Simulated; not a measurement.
# Simulated STM of V2NO2 MXene, 2 layers, AA, part 2 of 3

What would an STM show on V2NO2 MXene, 2 layers, AA at several biases?

Plane-wave DFT, r2SCAN-D4, built-in PAW (the session's first sound run).

So far. Step 2 (Relaxing the slab): The lattice constant a goes from 2.941 to 2.915 Å.

## 3. Band densities for the images

This step: plane-wave DFT, r2SCAN-D4, built-in PAW; Tersoff-Hamann images.

In the Tersoff-Hamann model the current follows the density of the states between the Fermi level and the bias, at the tip's place. That density is a faint tail, so the mesh is dense, empty bands are added and converged tightly, and narrow windows give the spectrum.

The cell differs from the one that the last finished run ended in (c 55.043 → 28.168 Å).

File input.yaml:

```yaml
crystal:
  lattice:
    - [2.9152914676, 0.0, 0.0]
    - [-1.4576457338, 2.5247164704, 0.0]
    - [0.0, 0.0, 28.1678312742]
  atoms:
    - { symbol: O, position: [0.3333333333, 0.6666666667, 0.3017626709] }
    - { symbol: V, position: [0.6666666667, 0.3333333333, 0.3342934231], spin: -1.03 }
    - { symbol: "N", position: [0.0, 0.0, 0.3783381112] }
    - { symbol: V, position: [0.3333333333, 0.6666666667, 0.4223818685], spin: 1.03 }
    - { symbol: O, position: [0.6666666667, 0.3333333333, 0.4547605076] }
    - { symbol: O, position: [0.3333333333, 0.6666666667, 0.5452394924] }
    - { symbol: V, position: [0.6666666667, 0.3333333333, 0.5776181315], spin: 1.03 }
    - { symbol: "N", position: [0.0, 0.0, 0.6216618888] }
    - { symbol: V, position: [0.3333333333, 0.6666666667, 0.6657065769], spin: -1.03 }
    - { symbol: O, position: [0.6666666667, 0.3333333333, 0.6982373291] }
magnetization:
  spin_polarized: true
kpoints:
  mp_grid: { grid: [24, 24, 1] }
hamiltonian:
  xc: r2scan
  dispersion: d4
scf:
  occupations: { method: fermi_dirac, width: 0.05 }
  convergence: { dr2_threshold: 1.0e-09 }
  n_extra_bands: 18
efield:
  axis: 3
  dipole_correction: true
  ramp_position: 0.97
  ramp_width: 0.06
output:
  band_densities:
    - { e_range: [-0.8, 0] }
    - { e_range: [-2.0, 0] }
    - { e_range: [-3.0, 0] }
    - { e_range: [0, 0.8] }
    - { e_range: [0, 2.0] }
    - { e_range: [0, 3.0] }
    - { e_range: [-3.0, -2.8] }
    - { e_range: [-2.8, -2.6] }
    - { e_range: [-2.6, -2.4] }
    - { e_range: [-2.4, -2.2] }
    - { e_range: [-2.2, -2.0] }
    - { e_range: [-2.0, -1.8] }
    - { e_range: [-1.8, -1.6] }
    - { e_range: [-1.6, -1.4] }
    - { e_range: [-1.4, -1.2] }
    - { e_range: [-1.2, -1.0] }
    - { e_range: [-1.0, -0.8] }
    - { e_range: [-0.8, -0.6] }
    - { e_range: [-0.6, -0.4] }
    - { e_range: [-0.4, -0.2] }
    - { e_range: [-0.2, 0.0] }
    - { e_range: [0.0, 0.2] }
    - { e_range: [0.2, 0.4] }
    - { e_range: [0.4, 0.6] }
    - { e_range: [0.6, 0.8] }
    - { e_range: [0.8, 1.0] }
    - { e_range: [1.0, 1.2] }
    - { e_range: [1.2, 1.4] }
    - { e_range: [1.4, 1.6] }
    - { e_range: [1.6, 1.8] }
    - { e_range: [1.8, 2.0] }
    - { e_range: [2.0, 2.2] }
    - { e_range: [2.2, 2.4] }
    - { e_range: [2.4, 2.6] }
    - { e_range: [2.6, 2.8] }
    - { e_range: [2.8, 3.0] }
  band_residual_tolerance: 0.0001
  dos: { projected: true, e_range: [-5, 4] }
  write_potential: true
  write_density: true
  volumetric_format: npy
```

On the command line:

```bash
$ dft run input.yaml --threads 4 --pin off --max-ram 12288MiB --backend cpu --events-out ev --progress --plain --runs-dir out
```

Numbers of over 12 decimals in the logs are rounded to 6 here.

The log of the run:

```text
[...]
Crystal: 10 atoms, lattice volume = 207.323 Å³
Basis set: ecut = 500 eV, 5287 PW (Γ), exchange–correlation on 96×96×864 points (64 copies of the dense FFT grid, shifted against one another)
Bands: 61, of which v1, the nominal top of the filled ones, is band 43 counted from 1 (42 counted from 0)
Symmetry: 6 space group operations
k-points: 61 of 576 (time reversal used)
[...]
Starting moments: Σ|m| = 4.12 μB on 4 of 10 sites
[...]
SCF iter   1: F=—  HF=-14736.190938 eV  |F-HF|=—  |Δ(HF+E_count)|=         —  Δρ=7.58e-2 (↑7.58e-2 ↓7.58e-2)  dr2=5.06e1  dr2_τ=9.57e-1  dr2_m=1.37e-1  M=0.005 μB ∫|m|=3.621 μB  β_m=0.30  ethr=3.10e-3  p=0.000 e·Å  D=1.50e-13 V/Å  ΔV_dip=-0.00 eV  dr2_dipole=1.39e-7  V_vac-E_F(+/−)=7.32/7.32 eV  ⟨swp⟩=7.5  Hψ=32970  notcnv=0  defer=221
[...]
efield: sawtooth ramp at fractional position 0.9700 (set: `efield.ramp_position`, or a place that a band, a saddle search or an elastic batch's reference lends), width 0.0600; the density the first Hamiltonian is built on has a dipole p = 0.000 e·Å; the dipole correction subtracts the counter field D = 1.50e-13 V/Å, which shifts the + side's vacuum level by -0.00 eV against the − side's; the planar-averaged density in the ramp window peaks in size at 2.4e-7 e/Å³
[...]
SCF iter   2: F=—  HF=-14727.442382 eV  |F-HF|=—  |Δ(HF+E_count)|=    8.75e0  Δρ=4.71e-2 (↑4.70e-2 ↓4.71e-2)  dr2=2.07e1  dr2_τ=7.88e-2  dr2_m=6.52e-2  M=0.005 μB ∫|m|=3.982 μB  β_m=0.30  ethr=3.10e-3  p=-0.000 e·Å  D=-2.20e-5 V/Å  ΔV_dip=0.00 eV  dr2_dipole=8.53e-7  V_vac-E_F(+/−)=6.62/6.62 eV  ⟨swp⟩=3.8  Hψ=18832  notcnv=0  defer=652  κ⁻¹=1.0e0(r=1)
[...]
SCF iter  26: F=-14722.352401 eV  HF=-14722.352401 eV  |F-HF|=2.96e-10  |Δ(HF+E_count)|=  6.55e-11  Δρ=1.95e-7 (↑1.95e-7 ↓1.58e-7)  dr2=3.79e-10  dr2_τ=2.32e-12  dr2_m=2.68e-11  M=0.003 μB ∫|m|=5.619 μB  ethr=1.00e-12  p=-0.000 e·Å  D=-1.51e-7 V/Å  ΔV_dip=0.00 eV  dr2_dipole=1.65e-11  V_vac-E_F(+/−)=6.18/6.18 eV  ⟨swp⟩=8.1  Hψ=20761  notcnv=0
SCF 1 converged in 26 iterations: F = -14722.352401 eV  dr2 = 3.79e-10
[...]
this state was not tested for a lower state beside it, because the mixer in use, unlike msr1, does not test its closes by its own steps (another_mixer; see scf.mixing.algorithm and scf.lower_state_search)
NSCF: frozen V_eff on 8 k-points
efield: sawtooth ramp at fractional position 0.9700 (kept from the solve that this one continues, or follows in the run), width 0.0600; the density the first Hamiltonian is built on has a dipole p = -0.000 e·Å; the dipole correction subtracts the counter field D = -1.51e-7 V/Å, which shifts the + side's vacuum level by +0.00 eV against the − side's; the planar-averaged density in the ramp window peaks in size at 2.4e-6 e/Å³
SCF converged after 26 iterations
an eigenvalue changed by more than its tolerance at an iteration that met the thresholds in force, so the SCF went on 2 times, its first undamped step at iteration 21: the last check found none over its tolerance
Magnetization: 0.0031 μB (43.0016 up, 42.9984 down)
Absolute magnetization: 5.6172 μB (∫|ρ↑−ρ↓|, with the PAW one-centre terms)
[...]
Per-site moments (μB) at R_I (Å): [(0.000707962, 0.790518), (-1.030415, 0.790518), (-0.000199358, 0.862520), (1.032166, 0.789675), (-0.00285517, 0.789675), (-0.00285494, 0.789675), (1.032170, 0.789675), (-0.00019894, 0.862520), (-1.030412, 0.790518), (0.000708131, 0.790518)]
Free energy (F): -14722.352401 eV
[...]
Internal energy: -14722.298551 eV  (E = F + TS)
E sigma→0 (E₀):  -14722.325476 eV
Entropy (-TS):   -0.053850 eV (-5.385 meV/atom)
Fermi energy:    2.821476 eV
Dipole field:    D = 0.000005 V/Å  (p = 0.000006 e·Å, saw-weighted, corrected)
Work function:   Φ+ = 6.1834 eV   Φ− = 6.1835 eV
Levels:          The Fermi level and band energies are counted from a zero that moves with the ramp; work functions are not
[...]
--- Band table (eV; the first three rows and the last of 122) ---
  k-point 0 ↑: bands = [... 39 lower, 0.6462, 1.6145, 1.6145, 1.6288, 1.6288, 3.2565, 3.3777, 4.1743, ... 14 higher]
  k-point 1 ↑: bands = [... 39 lower, 0.5303, 1.6858, 1.7021, 1.7131, 1.7297, 3.2747, 3.3929, 4.1864, ... 14 higher]
  k-point 2 ↑: bands = [... 39 lower, 0.4211, 1.7890, 1.8143, 1.9163, 1.9346, 3.3307, 3.4377, 4.2087, ... 14 higher]
  k-point 60 ↓: bands = [... 39 lower, -1.0467, 2.5524, 2.5529, 2.7816, 2.7816, 3.3805, 3.3805, 4.1282, ... 14 higher]
--- Band densities, each state counted as filled ---
  window                                       electrons  max residual (eV)  cut levels
  e_range: [-0.8, 0]                 2.154514 + 2.279514             3.7e-6           0
  e_range: [-2, 0]                   2.906250 + 2.906250             3.7e-6           0
  e_range: [-3, 0]                   3.625000 + 3.625000             3.7e-6           0
  e_range: [0, 0.8]                  2.718750 + 2.812500             4.9e-5           0
  e_range: [0, 2]                    5.979167 + 5.979167             5.0e-5           0
  e_range: [0, 3]                  10.871528 + 10.996528             5.0e-5           0
  e_range: [-3, -2.8]                0.199653 + 0.199653             3.5e-6           0
  e_range: [-2.8, -2.6]              0.208333 + 0.208333             2.3e-6           0
  e_range: [-2.6, -2.4]              0.189236 + 0.178819             2.8e-6           0
  e_range: [-2.4, -2.2]              0.114583 + 0.125000             2.4e-6           0
  e_range: [-2.2, -2]                0.006944 + 0.006944             1.1e-6           0
  e_range: [-2, -1.8]                0.000000 + 0.000000                  -           0
  e_range: [-1.8, -1.6]              0.000000 + 0.000000                  -           0
  e_range: [-1.6, -1.4]              0.000000 + 0.000000                  -           0
  e_range: [-1.4, -1.2]              0.003472 + 0.006944             9.9e-7           0
  e_range: [-1.2, -1]                0.086806 + 0.083333             3.0e-6           0
  e_range: [-1, -0.8]                0.661458 + 0.536458             2.7e-6           0
  e_range: [-0.8, -0.6]              0.817708 + 1.026042             2.6e-6           0
  e_range: [-0.6, -0.4]              0.604167 + 0.510417             2.8e-6           0
  e_range: [-0.4, -0.2]              0.371528 + 0.402778             3.7e-6           0
  e_range: [-0.2, 0]                 0.361111 + 0.340278             2.5e-6           0
  e_range: [0, 0.2]                  0.875000 + 0.906250             1.0e-5           0
  e_range: [0.2, 0.4]                0.250000 + 0.208333             1.4e-5           0
  e_range: [0.4, 0.6]                0.906250 + 0.875000             4.7e-5           0
  e_range: [0.6, 0.8]                0.687500 + 0.822917             4.9e-5           0
  e_range: [0.8, 1]                  0.375000 + 0.369792             4.1e-5           0
  e_range: [1, 1.2]                  0.552083 + 0.401042             2.7e-5           0
  e_range: [1.2, 1.4]                0.930556 + 0.951389             5.0e-5           0
  e_range: [1.4, 1.6]                0.656250 + 0.708333             4.5e-5           0
  e_range: [1.6, 1.8]                0.322917 + 0.312500             1.9e-5           0
  e_range: [1.8, 2]                  0.423611 + 0.423611             2.8e-5           0
  e_range: [2, 2.2]                  1.201389 + 1.149306             4.1e-5           0
  e_range: [2.2, 2.4]                0.718750 + 0.781250             3.0e-5           0
  e_range: [2.4, 2.6]                1.062500 + 1.031250             2.6e-5           0
  e_range: [2.6, 2.8]                0.288194 + 0.309028             1.4e-5           0
  e_range: [2.8, 3]                  1.621528 + 1.746528             3.6e-5           0
```

Elapsed: 3.8 min, on 4 threads of Arm Neoverse V2, shared host; peak memory 2.6 GiB; 15 min of CPU time.

The column dr2 measures how far the density is from self-consistency, as an energy; F and HF (Harris–Foulkes) agree once it is small.

Numbers from this step:

```yaml
energy_at_zero_smearing: -14722.3255 eV
work_function_upper_face: 6.183 eV
dipole_along_the_normal: 5.98e-6 e·Å
decay_constant_at_minus_0p8_v: 1.546 Å⁻¹
decay_constant_at_minus_2_v: 1.535 Å⁻¹
decay_constant_at_minus_3_v: 1.542 Å⁻¹
decay_constant_at_plus_0p8_v: 1.296 Å⁻¹
decay_constant_at_plus_2_v: 1.290 Å⁻¹
decay_constant_at_plus_3_v: 1.123 Å⁻¹
```

Tip height over the top atom over a1 and a2. Constant current at the density 4.318e-05 e/Å^3, sample bias +3 V, tip polarisation 0.4 along the up spin.

Values in Å, 12 rows by 16 columns, each cell a mean:
```
2.97 2.97 2.97 2.98 2.98 2.98 2.99 2.99 2.99 2.99 2.98 2.98 2.98 2.97 2.97 2.97
2.98 2.97 2.97 2.97 2.97 2.96 2.96 2.96 2.96 2.97 2.97 2.97 2.97 2.98 2.98 2.98
2.98 2.98 2.97 2.96 2.95 2.95 2.95 2.95 2.95 2.96 2.97 2.98 2.98 2.99 2.99 2.99
2.99 2.98 2.97 2.95 2.94 2.94 2.94 2.95 2.96 2.97 2.99 3.00 3.01 3.01 3.01 3.00
3.00 2.99 2.97 2.95 2.94 2.94 2.95 2.96 2.98 3.00 3.01 3.02 3.03 3.03 3.03 3.02
3.00 2.99 2.97 2.95 2.95 2.95 2.97 2.98 3.01 3.02 3.04 3.05 3.05 3.05 3.04 3.03
3.00 2.98 2.97 2.96 2.96 2.97 2.99 3.01 3.03 3.05 3.06 3.07 3.07 3.06 3.04 3.03
3.00 2.98 2.97 2.97 2.98 2.99 3.01 3.03 3.05 3.06 3.07 3.07 3.07 3.06 3.04 3.02
2.99 2.98 2.97 2.98 2.99 3.01 3.03 3.04 3.06 3.07 3.07 3.07 3.06 3.05 3.02 3.01
2.98 2.97 2.97 2.98 3.00 3.01 3.03 3.04 3.06 3.06 3.06 3.05 3.04 3.03 3.01 2.99
2.97 2.97 2.98 2.98 3.00 3.01 3.03 3.03 3.04 3.04 3.04 3.03 3.02 3.00 2.99 2.98
2.97 2.97 2.98 2.98 2.99 3.00 3.01 3.01 3.02 3.01 3.01 3.00 2.99 2.98 2.97 2.97
```
Columns: a1 from 0 to 0.958; rows upwards: a2 from 0 to 0.958.

Tip height over the top atom over a1 and a2. Constant current at the density 3.744e-06 e/Å^3, sample bias -2 V.

Values in Å, 12 rows by 16 columns, each cell a mean:
```
2.99 2.99 2.98 2.98 2.98 2.97 2.97 2.97 2.97 2.97 2.97 2.98 2.98 2.99 2.99 2.99
2.99 2.98 2.97 2.96 2.94 2.93 2.93 2.93 2.93 2.94 2.95 2.96 2.98 2.99 2.99 3.00
2.99 2.98 2.95 2.93 2.91 2.90 2.90 2.90 2.91 2.93 2.95 2.97 2.99 3.00 3.01 3.00
2.99 2.97 2.94 2.91 2.89 2.88 2.88 2.90 2.92 2.95 2.98 3.00 3.02 3.02 3.02 3.01
2.99 2.97 2.93 2.91 2.89 2.89 2.90 2.92 2.96 2.98 3.01 3.03 3.04 3.05 3.04 3.02
3.00 2.97 2.93 2.91 2.90 2.91 2.94 2.96 3.00 3.02 3.05 3.06 3.07 3.06 3.05 3.03
2.99 2.97 2.94 2.93 2.93 2.95 2.98 3.00 3.04 3.06 3.08 3.08 3.08 3.07 3.05 3.03
2.99 2.97 2.95 2.95 2.97 2.98 3.01 3.04 3.06 3.08 3.09 3.09 3.08 3.07 3.05 3.02
2.99 2.98 2.97 2.98 2.99 3.01 3.04 3.06 3.08 3.08 3.09 3.09 3.07 3.06 3.04 3.01
2.99 2.98 2.99 2.99 3.01 3.02 3.04 3.06 3.07 3.07 3.07 3.07 3.05 3.04 3.02 3.00
2.99 2.99 2.99 3.00 3.01 3.02 3.03 3.04 3.05 3.05 3.04 3.04 3.03 3.02 3.00 3.00
2.99 2.99 2.99 3.00 3.00 3.00 3.01 3.01 3.01 3.01 3.01 3.00 3.00 3.00 2.99 2.99
```
Columns: a1 from 0 to 0.958; rows upwards: a2 from 0 to 0.958.

Tip height over the top atom over a1 and a2. Constant current at the density 3.638e-08 e/Å^3, sample bias -2 V.

Ten even steps from '0' (4.451 Å) to '9' (4.526 Å):
```
888877665544445566778888
888766554433344556678888
887665443222234456678888
876654322212223456678888
776543211111123456778888
765432110001123456778887
665421100001124566788887
654321000001234567888887
654221000012245677888877
643211000112346678888876
543221111223456788998876
543221112234567889998876
544322223445678899998876
654433344566788999998876
655444455667889999998876
665555566778899999998877
666666667788999999998877
776667778889999999998887
777777788889999999988887
888888888888888888888888
888888888888888888888888
888888888777777777888888
888888777766666677778888
888887766665556666778888
```
Columns: a1 from 0 to 0.958; rows upwards: a2 from 0 to 0.958.

Tip height over the top atom over a1 and a2. Constant current at the density 6.777e-08 e/Å^3, sample bias -3 V, tip polarisation 0.4 along the up spin.

Ten even steps from '0' (4.476 Å) to '9' (4.520 Å):
```
555555544444444445555555
555554433333333344555555
555443332222223334455555
555433221111122334555555
554332211001122334555665
554322100000122345566666
543321000000123345666666
543211000001123456677766
543210000001234566777766
543210000012345677777776
543211001123456778888776
543211111234567788988776
543222222345677899998776
543322233456778999998776
543333334567789999998776
544333445677899999998776
554444556678899999988766
555455566778999999987766
555555667778899998877766
555555667778888888777665
555556667777777777776665
555556666677777776666655
555555666666666666665555
555555555555555555555555
```
Columns: a1 from 0 to 0.958; rows upwards: a2 from 0 to 0.958.

Density over a1 and a2. Constant height 4.5 Å over the top atom, sample bias +0.8 V, tip polarisation 0.4 along the up spin.

Values in units of 1e-7 e/Å³, 12 rows by 16 columns, each cell a mean:
```
0.9 0.9 0.9 0.9 0.9 0.9 0.9 1.0 0.9 0.9 0.9 0.9 0.9 0.9 0.9 0.9
0.9 0.9 0.9 0.9 0.9 0.9 0.9 0.9 0.9 0.9 0.9 0.9 0.9 0.9 0.9 0.9
0.9 0.9 0.9 0.9 0.9 0.9 0.9 0.9 0.9 0.9 0.9 0.9 0.9 0.9 1.0 0.9
1.0 0.9 0.9 0.9 0.9 0.9 0.9 0.9 0.9 0.9 0.9 1.0 1.0 1.0 1.0 1.0
1.0 0.9 0.9 0.9 0.9 0.9 0.9 0.9 0.9 1.0 1.0 1.0 1.0 1.0 1.0 1.0
1.0 0.9 0.9 0.9 0.9 0.9 0.9 0.9 1.0 1.0 1.0 1.0 1.0 1.0 1.0 1.0
1.0 0.9 0.9 0.9 0.9 0.9 1.0 1.0 1.0 1.0 1.0 1.0 1.0 1.0 1.0 1.0
1.0 0.9 0.9 0.9 0.9 1.0 1.0 1.0 1.0 1.0 1.0 1.0 1.0 1.0 1.0 1.0
0.9 0.9 0.9 0.9 0.9 1.0 1.0 1.0 1.0 1.0 1.0 1.0 1.0 1.0 1.0 1.0
0.9 0.9 0.9 0.9 1.0 1.0 1.0 1.0 1.0 1.0 1.0 1.0 1.0 1.0 1.0 1.0
0.9 0.9 0.9 0.9 1.0 1.0 1.0 1.0 1.0 1.0 1.0 1.0 1.0 1.0 0.9 0.9
0.9 0.9 0.9 0.9 1.0 1.0 1.0 1.0 1.0 1.0 1.0 1.0 1.0 0.9 0.9 0.9
```
Columns: a1 from 0 to 0.958; rows upwards: a2 from 0 to 0.958.

Local density of states 4 A over the top atom against energy, zero at the Fermi level; values in e/(Å³ eV):

| energy (eV) | mean over the cell | over O (atom 10) | over V (atom 9) | over N (atom 8) |
| --- | --- | --- | --- | --- |
| -2.90 | 1.1e-7 | 1.3e-7 | 1.0e-7 | 1.0e-7 |
| -2.70 | 2.5e-7 | 2.7e-7 | 2.4e-7 | 2.4e-7 |
| -2.50 | 3.0e-7 | 3.2e-7 | 2.9e-7 | 2.9e-7 |
| -2.30 | 2.2e-7 | 2.3e-7 | 2.1e-7 | 2.1e-7 |
| -1.90 | 0 | 0 | 0 | 0 |
| -1.70 | 0 | 0 | 0 | 0 |
| -1.50 | 0 | 0 | 0 | 0 |
| -1.30 | 1.9e-13 | 7.9e-20 | 2.1e-20 | -6.1e-20 |
| -1.10 | 5.9e-9 | 6.0e-9 | 5.9e-9 | 5.8e-9 |
| -0.90 | 2.5e-7 | 2.9e-7 | 2.0e-7 | 2.6e-7 |
| -0.50 | 8.3e-8 | 8.1e-8 | 7.9e-8 | 9.0e-8 |
| -0.30 | 1.2e-7 | 1.3e-7 | 1.2e-7 | 1.2e-7 |
| -0.10 | 9.6e-8 | 1.1e-7 | 8.2e-8 | 9.2e-8 |
| 0.10 | 1.2e-7 | 1.8e-7 | 7.8e-8 | 1.1e-7 |
| 0.30 | 3.1e-8 | 5.5e-8 | 1.5e-8 | 2.4e-8 |
| 0.50 | 9.1e-7 | 1.0e-6 | 8.6e-7 | 8.6e-7 |
| 0.90 | 6.4e-7 | 7.2e-7 | 5.8e-7 | 6.0e-7 |
| 1.10 | 1.6e-7 | 1.4e-7 | 1.2e-7 | 2.2e-7 |
| 1.30 | 4.1e-7 | 4.1e-7 | 4.2e-7 | 4.1e-7 |
| 1.50 | 9.0e-7 | 9.1e-7 | 8.9e-7 | 8.8e-7 |
| 1.70 | 6.8e-7 | 7.3e-7 | 6.5e-7 | 6.7e-7 |
| 1.90 | 4.9e-7 | 5.5e-7 | 4.5e-7 | 4.7e-7 |
| 2.30 | 3.6e-7 | 4.1e-7 | 3.6e-7 | 3.2e-7 |
| 2.50 | 3.8e-7 | 5.1e-7 | 3.1e-7 | 3.3e-7 |
| 2.70 | 5.7e-8 | 1.1e-7 | 1.6e-8 | 4.2e-8 |
| 2.90 | 1.4e-5 | 1.4e-5 | 1.3e-5 | 1.4e-5 |

Spin polarisation of the vacuum states at 4 A against energy, zero at the Fermi level:

| energy (eV) | mean over the cell | over O (atom 10) | over V (atom 9) | over N (atom 8) |
| --- | --- | --- | --- | --- |
| -2.90 | 0.0132 | 0.0144 | 0.00902 | 0.0160 |
| -2.70 | -0.00276 | 1.6e-5 | -0.00618 | -0.00246 |
| -2.30 | -0.105 | -0.101 | -0.107 | -0.106 |
| -2.10 | - | - | - | - |
| -1.70 | - | - | - | - |
| -1.50 | - | - | - | - |
| -1.10 | 0.137 | 0.136 | 0.129 | 0.148 |
| -0.90 | -0.300 | -0.309 | -0.264 | -0.319 |
| -0.50 | -0.263 | -0.188 | -0.314 | -0.289 |
| -0.30 | -0.413 | -0.419 | -0.411 | -0.410 |
| -0.10 | -0.532 | -0.550 | -0.516 | -0.525 |
| 0.30 | -0.855 | -0.858 | -0.886 | -0.831 |
| 0.50 | -0.747 | -0.763 | -0.743 | -0.733 |
| 0.90 | -0.888 | -0.887 | -0.885 | -0.891 |
| 1.10 | 0.904 | 0.926 | 0.810 | 0.940 |
| 1.50 | -0.0982 | -0.0959 | -0.0916 | -0.107 |
| 1.70 | -0.184 | -0.121 | -0.222 | -0.215 |
| 2.10 | 0.648 | 0.660 | 0.644 | 0.638 |
| 2.30 | 0.366 | 0.434 | 0.356 | 0.291 |
| 2.70 | 0.415 | 0.529 | 0.504 | 0.0987 |
| 2.90 | -0.228 | -0.213 | -0.237 | -0.236 |

States from -0.8 to 0 eV. The planar mean of the window's density by height over the top atom:

| height over the top atom (Å) | planar mean of the window's density (e/Å³) |
| --- | --- |
| 1.50 | 3.8e-4 |
| 1.75 | 1.6e-4 |
| 2.00 | 7.0e-5 |
| 2.25 | 3.0e-5 |
| 2.50 | 1.3e-5 |
| 2.75 | 6.0e-6 |
| 3.00 | 2.7e-6 |
| 3.25 | 1.2e-6 |
| 3.50 | 5.5e-7 |
| 3.75 | 2.5e-7 |
| 4.00 | 1.2e-7 |
| 4.25 | 5.4e-8 |
| 4.50 | 2.5e-8 |
| 4.75 | 1.2e-8 |
| 5.00 | 5.5e-9 |
| 5.25 | 2.6e-9 |
| 5.50 | 1.2e-9 |
| 5.75 | 5.8e-10 |
| 6.00 | 2.8e-10 |
| 6.25 | 1.3e-10 |
| 6.50 | 6.3e-11 |
| 6.75 | 3.0e-11 |

Projected DOS per atom over height of the atomic layer and energy from the Fermi level. Layers: O V N V O O V N V O from below.

Ten even steps from '0' (0.00 states/eV) to '9' (2.07 states/eV), each cell a mean:
```
0000000000
1626116261
3909339093
0717007170
0919009190
0203003020
0909009090
0404004040
0616006160
0616006160
0303003030
1707117071
0001001000
0000000000
0000000000
0010000100
1020110201
1020110201
4161551614
5141661415
5121441215
9211881129
```
Columns: height of the atomic layer (Å) from 8.5 to 19.7 (not evenly spaced); rows upwards: energy from the Fermi level (eV) from -4.97 to 3.92.

Spin density in the ca plane at fractional y = 0.333, with atoms of V and O within 0.2 Å of it.

Ten even steps from '0' (-1.3 e/Å³) to '9' (1.4 e/Å³), each cell a mean:
```
44444444444444444444444334444444444444445555
44444444444444444444443113444444444444445687
44444444444444444444443003444444444444445699
44444444444444444444443223444444444444445677
44444444444444444444444444444454444444444555
44444444444444444444444444444455544444444444
44444444444444444444444444444455544444444444
44444444444444444444444444444455544444444455
```
Columns run along c (16.0 Å, from fractional 0.03 to 0.60 of the cell), rows up along a (2.9 Å). Atoms in or near the plane, at fractional coordinates: V at (0.33, 0.67), O at (0.45, 0.67), V at (0.58, 0.67).

(Continued in part 3 of 3.)

[Logs are printed without paths, hosts, clocks, repeated set-up lines and the standing remarks that a program may print on its own settings, such as how far it seeks lower states.]

[Hosts, paths, dates, database ids (printed as entryN), source tags and the programs' standing remarks are cut or masked in the printed files.]
